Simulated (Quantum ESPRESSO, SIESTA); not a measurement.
# Composition dependence in 2H layer WS2–WSe2, PBEsol

Aim: follow area, bond lengths, gap and mixing energy across the 2H layer alloy WS2–WSe2.

Results are calculated, not measured.

### 1. Set-up

Each member is a 24-atom 2H layer cell with 16 mixed sites, given to the second element at random, each share keeping the sites of the one before within a draw; rows come from 2 draws of sites. Cell and atoms were relaxed first, and the numbers below come from a single point on a 2×4×1 mesh: Kohn-Sham DFT, PBEsol, GBRV 1.5 ultrasoft pseudopotentials, plane waves, 45/270 Ry (Quantum ESPRESSO 7.5). On the same relaxed cells: SIESTA 5.4.2, DZP orbitals, shift 0.01 Ry, mesh 400 Ry.

The input of the member at 0.5:

```
&control
  calculation = 'scf'
  pseudo_dir = './pseudo'
  outdir = './tmp'
  disk_io = 'low'
  tprnfor = .true.
/
&system
  ibrav = 0
  nat = 24
  ntyp = 3
  ecutwfc = 45
  ecutrho = 270
  occupations = 'smearing'
  smearing = 'fd'
  degauss = 0.000735
/
&electrons
  conv_thr = 1.0e-08
  electron_maxstep = 100
  mixing_beta = 0.3
  mixing_mode = 'local-TF'
  diagonalization = 'david'
/
ATOMIC_SPECIES
W 183.840 W.upf
Se 78.971 Se.upf
S 32.060 S.upf
CELL_PARAMETERS angstrom
12.80361 -0.00132 0.00000
-3.20147 5.54662 0.00000
0.00000 -0.00000 18.25000
ATOMIC_POSITIONS crystal
W 0.99985 0.99743 0.50013
Se 0.16487 0.16389 0.59509
S 0.16689 0.16461 0.41761
W 0.00141 0.50371 0.49956
S 0.16477 0.66545 0.58565
S 0.16718 0.66937 0.41562
[... 16 atom lines left out ...]
S 0.91779 0.66647 0.58467
S 0.91961 0.66970 0.41462
K_POINTS automatic
2 4 1 0 0 0
```

It took 9.9 min on 4 MPI ranks of Intel Xeon at 2.80GHz (Skylake/Cascade Lake), shared host; peak memory 6 GiB.

### 2. Results with plane waves

| share of Se on the mixed sites | draw | formula | area (Å²/atom) | spacing less Vegard's line (%) | mixing energy (meV/atom) | gap (eV) | S-W (Å) | Se-W (Å) |
| --- | --- | --- | --- | --- | --- | --- | --- | --- |
| 0 | - | W8S16 | 2.849 | 0.00 | 0.0 | 2.306 | 2.396 | - |
| 0.125 | 2 | W8Se2S14 | 2.874 | -0.05 | -0.6 | 2.211 | 2.395 | 2.522 |
| 0.25 | 2 | W8Se4S12 | 2.902 | -0.07 | -0.1 | 2.163 | 2.396 | 2.522 |
| 0.375 | 1 | W8Se6S10 | 2.930 | -0.06 | 0.4 | 2.088 | 2.397 | 2.520 |
| 0.5 | 1 | W8Se8S8 | 2.959 | -0.07 | -0.2 | 2.026 | 2.396 | 2.521 |
| 0.625 | 1 | W8Se10S6 | 2.987 | -0.08 | -0.8 | 1.965 | 2.395 | 2.522 |
| 0.625 | 2 | W8Se10S6 | 2.985 | -0.12 | 1.9 | 2.009 | 2.398 | 2.519 |
| 0.75 | 1 | W8Se12S4 | 3.017 | -0.07 | 0.0 | 1.959 | 2.396 | 2.521 |
| 0.75 | 2 | W8Se12S4 | 3.017 | -0.06 | 0.8 | 1.966 | 2.397 | 2.520 |
| 0.875 | 1 | W8Se14S2 | 3.047 | -0.06 | -0.2 | 1.945 | 2.393 | 2.520 |
| 1 | - | W8Se16 | 3.080 | 0.00 | 0.0 | 1.955 | - | 2.520 |

Mean bond lengths stand in the last columns. The spacing is the square root of the area an atom, which Vegard's rule takes as linear in the share. The mixing energy is the energy per atom less the straight line between the ends.

Some compositions of this line are kept out of this collection, so no curve is fitted along it.

Left out: runs at 0.125, 0.25, 0.375, 0.5 and 0.875 that failed, stopped short in their relaxation, kept over 1.5 GPa, repeat another draw's cell or use other settings.

### 3. The same cells in other programs

| share of Se on the mixed sites | draw | SIESTA DZP, PBEsol: mixing energy (meV/atom) | SIESTA DZP, PBEsol: gap (eV) |
| --- | --- | --- | --- |
| 0 | - | 0.0 | 2.296 |
| 0.375 | 1 | 6.7 | 2.166 |
| 0.5 | 1 | 6.4 | 2.118 |
| 0.625 | 1 | 5.4 | 2.072 |
| 0.75 | 1 | 4.9 | 2.043 |
| 0.875 | 1 | 3.3 | 2.027 |
| 1 | - | 0.0 | 2.054 |

These cells are at the plane-wave minimum, not at each program's own.

### 4. What came out

The area goes from 2.85 Å² an atom at 0 to 3.08 at 1, a change of +4.0 % in mean spacing. A gap shows in 11 of the 11 members, from 1.95 to 2.31 eV. The mixing energy is largest in size at 0.625, with 1.9 meV an atom. The S-W bond changes by -0.1 % between 0 and 0.875, while the mean lattice spacing changes by +3.4 %: the bond keeps much of its own length.

The Se-W bond changes by -0.1 % between 0.125 and 1, while the mean lattice spacing changes by +3.5 %: the bond keeps much of its own length. Draws of one composition differ by up to 2.7 meV an atom and 0.04 eV in the gap. On the members that both ran, SIESTA DZP, PBEsol gives gaps -0.01 to +0.11 eV from the plane-wave ones.

**Limits.** With 16 mixed sites a cell repeats as an ordered compound, not a random alloy. Gaps are those between Kohn-Sham levels on the mesh, which holds the band edges only if these fold onto it, and semilocal functionals put them under measured gaps. Spin–orbit coupling is left out. SIESTA's automatically made basis is far from complete, and its potentials were converted by us. Energies are those of static lattices.

[Logs are printed without paths, hosts, clocks, repeated set-up lines and the standing remarks that a program may print on its own settings, such as how far it seeks lower states.]

[Hosts, paths, dates, database ids (printed as entryN), source tags and the programs' standing remarks are cut or masked in the printed files.]
